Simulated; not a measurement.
# Metal on semiconductor: SiC/NbB2, part 4 of 5

Is SiC/NbB2 a contact for electrons or for holes? The semiconductor is SiC zinc blende(111), undoped, with its far face capped by hydrogen, and the metal is NbB2 AlB2(0001), with SiC wurtzite(0001) between them (whole bilayers). After relaxation the nearest pair at the metal is B–Si at 2.87 Å, at a slant, too long for a bond. The common net has a side of 3.09 Å, which strains the semiconductor by -0.2 %, the layer between by +0.0 % and the metal by -0.6 %, against typed lattice constants near PBE's. The first steps treat the bulk crystals alone.

PBE DFT, plane waves, PAW files (the session's first sound run).

So far. Step 4 (Relaxing the interfaces): The largest force component on a free atom ends at 0.0081 eV/Å. At one or more of this run's solves the program warned of density in the dipole ramp over its bound, where dipole, forces and levels can be off. Step 5 (The contact's transmission, atomic planes in the …): The semiconductor's channels close between -1.30 and +0.10 eV. In the worse lead the potential repeats within 18 meV, which the program lets pass.

## Step 6: The contact's transmission, atomic planes in the barrier 16, gap between the electrodes 22.65 Å

Level of this step: PBE DFT, plane waves, PAW files; ballistic transmission by layer matching between semi-infinite leads.

System of this step: SiC/NbB2. The cell holds 49 atoms: 15 C, 15 Si, 12 B, 6 Nb and 1 H. Its edges and angles: a = 3.090 Å, b = 3.090 Å, c = 71.980 Å, α = 90.0°, β = 90.0°, γ = 120.0°. Regions: left electrode, 14 atoms (7 C and 7 Si); barrier, 16 atoms (8 C and 8 Si); right electrode, 18 atoms (12 B and 6 Nb). Vacuum lies along c.

A thicker layer between them.

File input.yaml:

```yaml
crystal:
  lattice:
    - [3.09, 0.0, 0.0]
    - [-1.545, 2.6760184977, 0.0]
    - [0.0, 0.0, 71.9800369253]
  atoms:
    - { symbol: C, position: [0.66666667, 0.33333333, 0.112531201] }
    - { symbol: Si, position: [0.0, 0.0, 0.1213274703] }
    - { symbol: C, position: [0.0, 0.0, 0.1476751602] }
    - { symbol: Si, position: [0.33333333, 0.66666667, 0.1564714296] }
    - { symbol: C, position: [0.33333333, 0.66666667, 0.1828191195] }
    - { symbol: Si, position: [0.66666667, 0.33333333, 0.1916153889] }
    - { symbol: C, position: [0.66666667, 0.33333333, 0.2179630788] }
    - { symbol: Si, position: [0.0, 0.0, 0.2267593482] }
    - { symbol: C, position: [0.0, 0.0, 0.2531070381] }
    - { symbol: Si, position: [0.33333333, 0.66666667, 0.2619033074] }
    - { symbol: C, position: [0.33333333, 0.66666667, 0.2882509974] }
    - { symbol: Si, position: [0.66666667, 0.33333333, 0.2970472667] }
    - { symbol: C, position: [0.66666667, 0.33333333, 0.3233839054] }
    - { symbol: Si, position: [0.0, 0.0, 0.3321853295] }
    - { symbol: C, position: [0.0, 0.0, 0.3585252987] }
    - { symbol: Si, position: [0.33333333, 0.66666667, 0.3673862263] }
    - { symbol: C, position: [0.33333333, 0.66666667, 0.3938067504] }
    - { symbol: Si, position: [0.0, 0.0, 0.4026588029] }
    - { symbol: C, position: [0.0, 0.0, 0.4290885811] }
    - { symbol: Si, position: [0.33333333, 0.66666667, 0.4379538163] }
    - { symbol: C, position: [0.33333333, 0.66666667, 0.4645186923] }
    - { symbol: Si, position: [0.0, 0.0, 0.4733707448] }
    - { symbol: C, position: [0.0, 0.0, 0.499800523] }
    - { symbol: Si, position: [0.33333333, 0.66666667, 0.5086657582] }
    - { symbol: C, position: [0.33333333, 0.66666667, 0.5352306341] }
    - { symbol: Si, position: [0.0, 0.0, 0.5440826867] }
    - { symbol: C, position: [0.0, 0.0, 0.5705124648] }
    - { symbol: Si, position: [0.33333333, 0.66666667, 0.5793777] }
    - { symbol: C, position: [0.33333333, 0.66666667, 0.605942576] }
    - { symbol: Si, position: [0.0, 0.0, 0.6151532934] }
    - { symbol: B, position: [0.33333333, 0.66666667, 0.6472820082] }
    - { symbol: B, position: [0.66666667, 0.33333333, 0.6463543507] }
    - { symbol: Nb, position: [0.0, 0.0, 0.6707065226] }
    - { symbol: B, position: [0.33333333, 0.66666667, 0.6934375782] }
    - { symbol: B, position: [0.66666667, 0.33333333, 0.6934375782] }
    - { symbol: Nb, position: [0.0, 0.0, 0.7166946044] }
    - { symbol: B, position: [0.33333333, 0.66666667, 0.7399516306] }
    - { symbol: B, position: [0.66666667, 0.33333333, 0.7399516306] }
    - { symbol: Nb, position: [0.0, 0.0, 0.7632086568] }
    - { symbol: B, position: [0.33333333, 0.66666667, 0.786465683] }
    - { symbol: B, position: [0.66666667, 0.33333333, 0.786465683] }
    - { symbol: Nb, position: [0.0, 0.0, 0.8097227092] }
    - { symbol: B, position: [0.33333333, 0.66666667, 0.8329797354] }
    - { symbol: B, position: [0.66666667, 0.33333333, 0.8329797354] }
    - { symbol: Nb, position: [0.0, 0.0, 0.8562367616] }
    - { symbol: B, position: [0.33333333, 0.66666667, 0.8794937878] }
    - { symbol: B, position: [0.66666667, 0.33333333, 0.8794937878] }
    - { symbol: Nb, position: [0.0, 0.0, 0.902750814] }
    - { symbol: H, position: [0.66666667, 0.33333333, 0.097249186] }
kpoints:
  mp_grid: { grid: [12, 12, 1] }
scf:
  occupations: { method: fermi_dirac, width: 0.1 }
  max_iter: 150
hamiltonian:
  xc: pbe
efield:
  axis: 3
  dipole_correction: true
output:
  transmission:
    kmesh: [18, 18]
    e_range: [-2.5, 2.5]
    de: 0.05
    leads: [[5, 7], [39, 42]]
  dos: { projected: true, e_range: [-6, 5], de: 0.05 }
  write_potential: true
  write_density: true
  volumetric_format: npy
```

On the command line:

```sh
$ dft run input.yaml --threads 4 --pin off --max-ram 16384MiB --backend cpu --events-out ev --progress --plain --runs-dir out
```

Numbers of over 12 decimals in the logs are rounded to 6 here.

The program printed:

```text
[...]
Crystal: 49 atoms, lattice volume = 595.196 Å³
Basis set: ecut = 420 eV, 11569 PW (Γ)
Bands: 167, of which v1, the nominal top of the filled ones, is band 118 counted from 1 (117 counted from 0)
Symmetry: 6 space group operations
[...]
k-points: 19 of 144 (time reversal used)
[...]
SCF iter   1: F=—  HF=-42517.403856 eV  |F-HF|=—  |Δ(HF+E_count)|=         —  Δρ=5.26e-3  dr2=1.42e1  ethr=1.77e-3  p=-0.113 e·Å  D=-3.43e-2 V/Å  ΔV_dip=2.47 eV  dr2_dipole=4.12e0  V_vac-E_F(+/−)=4.68/2.31 eV  ⟨swp⟩=9.8  Hψ=18118  notcnv=0  defer=247
[...]
SCF iter  17: F=-42517.297964 eV  HF=-42517.297964 eV  |F-HF|=1.55e-8  |Δ(HF+E_count)|=   1.22e-8  Δρ=1.80e-6  dr2=4.15e-8  ethr=4.26e-11  p=-0.080 e·Å  D=-2.42e-2 V/Å  ΔV_dip=1.74 eV  dr2_dipole=5.84e-10  V_vac-E_F(+/−)=4.45/2.85 eV  ⟨swp⟩=25.1  Hψ=17187  notcnv=0
[...]
SCF 1 converged in 17 iterations: F = -42517.297964 eV  dr2 = 4.15e-8
[...]
transmission: 253 of 2516 steps passed
transmission: 504 of 2516 steps passed
[...]
transmission: 2516 of 2516 steps passed
[...]
SCF converged after 17 iterations
Free energy (F): -42517.297964 eV
[...]
Internal energy: -42517.060301 eV  (E = F + TS)
E sigma→0 (E₀):  -42517.179133 eV
Entropy (-TS):   -0.237663 eV (-4.850 meV/atom)
Fermi energy:    10.078059 eV
Dipole field:    D = -0.024155 V/Å  (p = -0.079453 e·Å, saw-weighted, corrected)
Work function:   Φ+ = 4.4516 eV (in doubt: plateau slope 8.6e-1 eV/Å)   Φ− = 2.8505 eV
[...]
--- Band table (eV; the first three rows and the last of 19) ---
  k-point 0: bands = [... 114 lower, 8.9313, 9.3512, 9.4905, 9.4905, 9.5071, 9.5071, 9.6961, 10.0437, ... 45 higher]
  k-point 1: bands = [... 114 lower, 9.1756, 9.2380, 9.3739, 9.5735, 9.9024, 9.9051, 9.9243, 10.2010, ... 45 higher]
  k-point 2: bands = [... 114 lower, 9.1153, 9.5542, 9.5750, 9.8829, 10.0307, 10.1788, 10.2396, 10.3292, ... 45 higher]
  k-point 18: bands = [... 114 lower, 9.4175, 9.4177, 10.4376, 10.4392, 10.4652, 11.1852, 11.2924, 11.3451, ... 45 higher]
--- Transmission ---
  basis      : 73 plane waves across, 68 finite elements along
  points     : 37, standing for a mesh of 18 x 18
[...]
channels       : 9.259259e-3 a spin
[...]
slowest decay  : 0.0873 /Å at (0.4444, 0.0000)
[...]
channels       : 1.330247e0 a spin
[...]
slowest decay  : 0.0449 /Å at (0.3333, 0.3333)
  junction   : crystal 0 to crystal 1, 19.48 to 54.67 Å
    transmission   : 0.000000e0 a spin
[...]
```

Wall time 4.9 min (4 threads of Arm Neoverse V1, shared host); peak memory 3.5 GiB.

Numbers from this step:

```yaml
free_energy: -42517.2980 eV
fermi_energy: 10.08 eV
channels_of_the_lower_lead: 0.009259
potential_step_in_the_lower_lead: 40.8 meV
potential_step_in_the_upper_lead: 17.5 meV
```

One spin. Table of transmission, zone mean by energy, zero at the Fermi level:

energy (eV), transmission, zone mean and a bar:
```
   -2.400      0.106 ##################
   -2.200      0.075 #############
   -2.000      0.077 #############
   -1.800      0.043 #######
   -1.600      0.032 #####
   -1.400      0.000 
   -1.200      0.000 
   -1.000      0.000 
   -0.800      0.000 
   -0.600      0.000 
   -0.400      0.000 
   -0.200      0.000 
    0.000      0.000 
    0.200      0.000 
    0.400      0.000 
    0.600      0.000 
    0.800      0.000 
    1.000      0.000 
    1.200      0.000 
    1.400      0.000 
    1.600      0.004 #
    1.800      0.022 ####
    2.000      0.042 #######
    2.150      0.131 #######################
    2.200      0.091 ################
    2.300      0.142 #########################
    2.400      0.142 ########################
    2.450      0.174 ##############################
```

One spin. Open channels, zone mean against energy, zero at the Fermi level:

```
energy (eV)  lower lead  upper lead
     -2.400       0.972       0.528
     -2.200        0.75       0.343
     -2.000       0.528       0.231
     -1.800       0.380       0.225
     -1.600       0.157        0.25
     -1.400     0.00617       0.509
     -1.200           0       0.602
     -1.000           0       0.756
     -0.800           0       0.830
     -0.600           0        1.03
     -0.400           0        1.02
     -0.200           0        1.24
      0.000     0.00926        1.33
      0.200      0.0648        1.55
      0.400      0.0648        1.72
      0.600       0.139        1.81
      0.800       0.176        2.00
      1.000       0.213        2.00
      1.200       0.306        1.92
      1.400       0.343        1.83
      1.600       0.435        1.74
      1.800       0.528        1.69
      2.000       0.602        1.56
      2.200       0.639        1.71
      2.400        0.75        1.94
```

Projected DOS an atom over height of the atomic layer and energy from the Fermi level. Layers: H C Si C Si C Si C Si C Si C Si C Si C Si C Si C Si C Si C Si C Si C Si C Si B2 Nb B2 Nb B2 Nb B2 Nb B2 Nb B2 Nb; projections on atoms miss part of the total, and the computed bands can run out at the top of the range; a column is the mean of 3 neighbouring layers, the last of those left over.

Ten even steps from '0' (0.00 states/eV) to '9' (1.82 states/eV), each cell a mean:
```
111111111121211
111111111121213
111111211111226
111111111132325
000011111033646
000001111033524
000000000032427
000000000022429
000000000012327
000000000021318
000000000021219
000000000000109
000000000000105
010100010220001
121211121210103
132323232221114
132323243321213
132323232323332
132323232323432
132222221224431
121222121212221
211212111212220
```
Columns: height of the atomic layer (Å) from 7.94 to 65.0 (not evenly spaced); rows upwards: energy from the Fermi level (eV) from -6 to 5.

The semiconductor's channels close between -1.40 and +0.00 eV. In the worse lead the potential repeats within 41 meV, which the program flags as too much for a lead, so a field runs through the lead, as a polar stacking gives, or the lead is short. At one or more of this run's solves the program warned of density in the dipole ramp over its bound, where dipole, forces and levels can be off.

## Step 7: The first cell with another functional, cutoff 500 eV

This step: r2SCAN DFT, plane waves, PAW files; ballistic transmission by layer matching between semi-infinite leads.

System of this step: SiC/NbB2. The cell holds 41 atoms: 11 C, 11 Si, 12 B, 6 Nb and 1 H. Its edges and angles: a = 3.090 Å, b = 3.090 Å, c = 61.800 Å, α = 90.0°, β = 90.0°, γ = 120.0°. Regions: left electrode, 14 atoms (7 C and 7 Si); barrier, 8 atoms (4 C and 4 Si); right electrode, 18 atoms (12 B and 6 Nb). Vacuum lies along c.

r2SCAN opens the gap somewhat, so the first cell is run again with it to see how the barriers share the change.

File input.yaml:

```yaml
crystal:
  lattice:
    - [3.09, 0.0, 0.0]
    - [-1.545, 2.6760184977, 0.0]
    - [0.0, 0.0, 61.8003405539]
  atoms:
    - { symbol: C, position: [0.66666667, 0.33333333, 0.1310672389] }
    - { symbol: Si, position: [0.0, 0.0, 0.1413124218] }
    - { symbol: C, position: [0.0, 0.0, 0.1720000795] }
    - { symbol: Si, position: [0.33333333, 0.66666667, 0.1822452624] }
    - { symbol: C, position: [0.33333333, 0.66666667, 0.21293292] }
    - { symbol: Si, position: [0.66666667, 0.33333333, 0.223178103] }
    - { symbol: C, position: [0.66666667, 0.33333333, 0.2538657606] }
    - { symbol: Si, position: [0.0, 0.0, 0.2641109435] }
    - { symbol: C, position: [0.0, 0.0, 0.2947986012] }
    - { symbol: Si, position: [0.33333333, 0.66666667, 0.3050437841] }
    - { symbol: C, position: [0.33333333, 0.66666667, 0.3357314417] }
    - { symbol: Si, position: [0.66666667, 0.33333333, 0.3459766247] }
    - { symbol: C, position: [0.66666667, 0.33333333, 0.3766514107] }
    - { symbol: Si, position: [0.0, 0.0, 0.3869025974] }
    - { symbol: C, position: [0.0, 0.0, 0.4175812627] }
    - { symbol: Si, position: [0.33333333, 0.66666667, 0.4279017543] }
    - { symbol: C, position: [0.33333333, 0.66666667, 0.4586742433] }
    - { symbol: Si, position: [0.0, 0.0, 0.4689843979] }
    - { symbol: C, position: [0.0, 0.0, 0.4997676653] }
    - { symbol: Si, position: [0.33333333, 0.66666667, 0.510093174] }
    - { symbol: C, position: [0.33333333, 0.66666667, 0.5410337924] }
    - { symbol: Si, position: [0.0, 0.0, 0.5517616909] }
    - { symbol: B, position: [0.33333333, 0.66666667, 0.5891826186] }
    - { symbol: B, position: [0.66666667, 0.33333333, 0.5881021583] }
    - { symbol: Nb, position: [0.0, 0.0, 0.6164655979] }
    - { symbol: B, position: [0.33333333, 0.66666667, 0.6429408925] }
    - { symbol: B, position: [0.66666667, 0.33333333, 0.6429408925] }
    - { symbol: Nb, position: [0.0, 0.0, 0.670028795] }
    - { symbol: B, position: [0.33333333, 0.66666667, 0.6971166976] }
    - { symbol: B, position: [0.66666667, 0.33333333, 0.6971166976] }
    - { symbol: Nb, position: [0.0, 0.0, 0.7242046002] }
    - { symbol: B, position: [0.33333333, 0.66666667, 0.7512925028] }
    - { symbol: B, position: [0.66666667, 0.33333333, 0.7512925028] }
    - { symbol: Nb, position: [0.0, 0.0, 0.7783804054] }
    - { symbol: B, position: [0.33333333, 0.66666667, 0.805468308] }
    - { symbol: B, position: [0.66666667, 0.33333333, 0.805468308] }
    - { symbol: Nb, position: [0.0, 0.0, 0.8325562106] }
    - { symbol: B, position: [0.33333333, 0.66666667, 0.8596441132] }
    - { symbol: B, position: [0.66666667, 0.33333333, 0.8596441132] }
    - { symbol: Nb, position: [0.0, 0.0, 0.8867320158] }
    - { symbol: H, position: [0.66666667, 0.33333333, 0.1132679842] }
kpoints:
  mp_grid: { grid: [12, 12, 1] }
scf:
  occupations: { method: fermi_dirac, width: 0.1 }
  max_iter: 150
hamiltonian:
  xc: r2scan
efield:
  axis: 3
  dipole_correction: true
output:
  transmission:
    kmesh: [18, 18]
    e_range: [-2.5, 2.5]
    de: 0.05
    leads: [[5, 7], [31, 34]]
  dos: { projected: true, e_range: [-6, 5], de: 0.05 }
  write_potential: true
  write_density: true
  volumetric_format: npy
```

The program printed:

```text
[...]
Crystal: 41 atoms, lattice volume = 511.021 Å³
Basis set: ecut = 500 eV, 13053 PW (Γ), exchange–correlation on 96×96×1920 points (64 copies of the dense FFT grid, shifted against one another)
Bands: 143, of which v1, the nominal top of the filled ones, is band 102 counted from 1 (101 counted from 0)
Symmetry: 6 space group operations
[...]
k-points: 19 of 144 (time reversal used)
[...]
SCF iter   1: F=—  HF=-39089.925759 eV  |F-HF|=—  |Δ(HF+E_count)|=         —  Δρ=8.32e-3  dr2=1.81e1  dr2_τ=3.65e0  ethr=1.77e-3  p=-0.116 e·Å  D=-4.10e-2 V/Å  ΔV_dip=2.53 eV  dr2_dipole=5.70e0  V_vac-E_F(+/−)=4.63/2.09 eV  ⟨swp⟩=10.9  Hψ=16248  notcnv=0  defer=168
[...]
SCF iter  18: F=-39090.489331 eV  HF=-39090.489331 eV  |F-HF|=4.51e-8  |Δ(HF+E_count)|=   3.22e-9  Δρ=1.26e-6  dr2=5.01e-8  dr2_τ=3.44e-10  ethr=4.93e-11  p=-0.084 e·Å  D=-2.96e-2 V/Å  ΔV_dip=1.83 eV  dr2_dipole=4.29e-9  V_vac-E_F(+/−)=4.62/2.82 eV  ⟨swp⟩=22.4  Hψ=12240  notcnv=0
[...]
SCF 1 converged in 18 iterations: F = -39090.489331 eV  dr2 = 5.01e-8
[...]
transmission: 172 of 1702 steps passed
transmission: 344 of 1702 steps passed
[...]
transmission: 1702 of 1702 steps passed
[...]
SCF converged after 18 iterations
Free energy (F): -39090.489331 eV
[...]
Internal energy: -39090.270888 eV  (E = F + TS)
E sigma→0 (E₀):  -39090.380109 eV
Entropy (-TS):   -0.218443 eV (-5.328 meV/atom)
Fermi energy:    10.037318 eV
Dipole field:    D = -0.029702 V/Å  (p = -0.083881 e·Å, saw-weighted, corrected)
Work function:   Φ+ = 4.6242 eV (in doubt: plateau slope 2.0e-1 eV/Å)   Φ− = 2.8166 eV
[...]
--- Band table (eV; the first three rows and the last of 19) ---
  k-point 0: bands = [... 98 lower, 8.8160, 9.2881, 9.4159, 9.4159, 9.4377, 9.4377, 9.6738, 10.0589, ... 37 higher]
  k-point 1: bands = [... 98 lower, 9.0720, 9.1494, 9.2867, 9.5123, 9.8453, 9.8543, 9.9348, 10.2035, ... 37 higher]
  k-point 2: bands = [... 98 lower, 9.0128, 9.4824, 9.5055, 9.8317, 10.0277, 10.1638, 10.2153, 10.3344, ... 37 higher]
  k-point 18: bands = [... 98 lower, 9.3099, 9.3100, 10.3984, 10.4284, 10.4320, 11.2026, 11.3055, 11.4057, ... 37 higher]
--- Transmission ---
  basis      : 85 plane waves across, 46 finite elements along
  points     : 37, standing for a mesh of 18 x 18
[...]
channels       : 0.000000e0 a spin
[...]
slowest decay  : 0.1058 /Å at (0.5000, 0.0000)
[...]
channels       : 1.330247e0 a spin
[...]
slowest decay  : 0.0178 /Å at (0.3333, 0.3333)
  junction   : crystal 0 to crystal 1, 19.48 to 44.50 Å
    transmission   : 0.000000e0 a spin
[...]
```

It took 5.3 min on 4 threads; peak memory 4.1 GiB.

Numbers from this step:

```
free energy                      : -39090.4893 eV
Fermi energy                     : 10.04 eV
channels of the lower lead       : 0
potential step in the lower lead : 5.7 meV
potential step in the upper lead : 17.1 meV
```

One spin. Table of transmission, zone mean by energy, zero at the Fermi level:

```
energy (eV)  transmission, zone mean
     -2.400                   0.0606
     -2.200                   0.0631
     -2.150                   0.0715
     -2.000                   0.0565
     -1.800                   0.0278
     -1.600                  0.00165
     -1.400                        0
     -1.200                        0
     -1.000                        0
     -0.800                        0
     -0.600                        0
     -0.400                        0
     -0.200                        0
      0.000                        0
      0.200                        0
      0.400                   1.0e-8
      0.600                   3.1e-4
      0.800                   6.4e-4
      1.000                  0.00134
      1.200                  0.00258
      1.400                  0.00829
      1.600                   0.0154
      1.800                   0.0205
      1.850                   0.0479
      2.000                   0.0248
      2.200                   0.0389
      2.400                    0.105
```

One spin. Open channels, zone mean against energy, zero at the Fermi level:

```
energy (eV)  lower lead  upper lead
      -2.50       0.824       0.528
      -2.35       0.676       0.380
      -2.25       0.583       0.269
      -2.10       0.435       0.231
      -1.95       0.306       0.188
      -1.80       0.213       0.225
      -1.70       0.157        0.25
      -1.55           0       0.380
      -1.40           0       0.491
      -1.30           0       0.528
      -1.15           0       0.701
      -1.00           0       0.830
      -0.90           0       0.830
      -0.75           0       0.904
      -0.60           0        1.03
      -0.45           0       0.997
      -0.35           0        1.05
      -0.20           0        1.27
      -0.05           0        1.37
       0.00           0        1.33
       0.05           0        1.38
       0.20     0.00926        1.55
       0.35      0.0278        1.57
       0.45      0.0648        1.70
       0.60      0.0648        1.81
       0.75       0.120        2.03
       0.90       0.139        2.02
       1.00       0.176        1.96
       1.15       0.213        2.11
       1.30       0.306        1.87
       1.40       0.306        1.76
       1.55       0.343        1.83
       1.70       0.343        1.76
       1.80       0.361        1.73
       1.95       0.472        1.77
       2.10       0.528        1.56
       2.25       0.602        1.59
       2.35       0.602        1.94
       2.50       0.639        1.94
```

Projected DOS an atom over height of the atomic layer and energy from the Fermi level. Layers: H C Si C Si C Si C Si C Si C Si C Si C Si C Si C Si C Si B2 Nb B2 Nb B2 Nb B2 Nb B2 Nb B2 Nb; projections on atoms miss part of the total, and the computed bands can run out at the top of the range; a column is the mean of 3 neighbouring layers, the last of those left over.

Ten even steps from '_' (0.00 states/eV) to '@' (1.06 states/eV), each cell a mean:
```
::::--::--::--::------::
::::::::::::--::--::----
::::------::::::==--++##
............::..%%==####
..........::::..@@**@@++
__..............@@++%%++
______________..**--**##
______________..**==##%%
______________..++==**++
______________::++--++**
______________::==::==##
________________::..::%%
________________....::**
....__..__....--::__....
..::::--..::..--::__::--
::==--++--==::----..::==
--**--++==**------::----
::++==++==**++====--++--
--++==++==++====##++**==
::++==++====----****##==
--==--==--==----++++**--
::----------::----====::
```
Columns: height of the atomic layer (Å) from 7.94 to 54.0 (not evenly spaced); rows upwards: energy from the Fermi level (eV) from -6 to 5.

The semiconductor's channels close between -1.60 and +0.20 eV. In the worse lead the potential repeats within 17 meV, which the program lets pass. At one or more of this run's solves the program warned of density in the dipole ramp over its bound, where dipole, forces and levels can be off.

(Continued in part 5 of 5.)

[Logs are printed without paths, hosts, clocks, repeated set-up lines and the standing remarks that a program may print on its own settings, such as how far it seeks lower states.]

[Hosts, paths, dates, database ids (printed as entryN), source tags and the programs' standing remarks are cut or masked in the printed files.]
